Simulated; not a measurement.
Computed results, one entry a study.

```
BiP (model cell, started as NiAs type): phonons and vibrational spectra
1.0
     3.96814    0.00000    0.00000
    -1.98407    3.43651    0.00000
     0.00000    0.00000    7.17622
Bi P
2 2
Direct
  0.00000 0.00000 0.00000
  0.00000 0.00000 0.50000
  0.33333 0.66667 0.25000
  0.66667 0.33333 0.75000
# method: DFT PBEsol, scalar-relativistic, plane waves, norm-conserving pseudopotentials
# program: unnamed code
# settings: cutoff 897.976 eV, 12×12×8 k-mesh, Methfessel-Paxton occupations, smearing width 0.2 eV
# cost: 1 run, 6 min in all on 4 threads of Arm Neoverse V2, shared host (the runs of this entry)
# notes: The structure was built from a prototype and need not be the compound’s stable phase. With no gap, or one that is small against the smearing, the frequencies hang on the k mesh and the smearing, most of all near Kohn anomalies. Spin-orbit coupling is left out, which can matter for the heavy elements here. The starting cell was built on a prototype and not taken from a measurement, so the phase need not exist. These are harmonic frequencies at zero temperature: anharmonic shifts, linewidths and thermal expansion are left out.
# space group (within 0.01 Å): P6_3/mmc
# volume per atom: 24.5 Å³
# electronic character: no gap on this mesh
# highest optical mode at the zone centre (no LO-TO term): 250 cm⁻¹
# lowest optical zone-centre mode: -142 cm⁻¹
# imaginary modes at Γ (the only wavevector solved): yes
```

[Logs are printed without paths, hosts, clocks, repeated set-up lines and the standing remarks that a program may print on its own settings, such as how far it seeks lower states.]

[Hosts, paths, dates, database ids (printed as entryN), source tags and the programs' standing remarks are cut or masked in the printed files.]
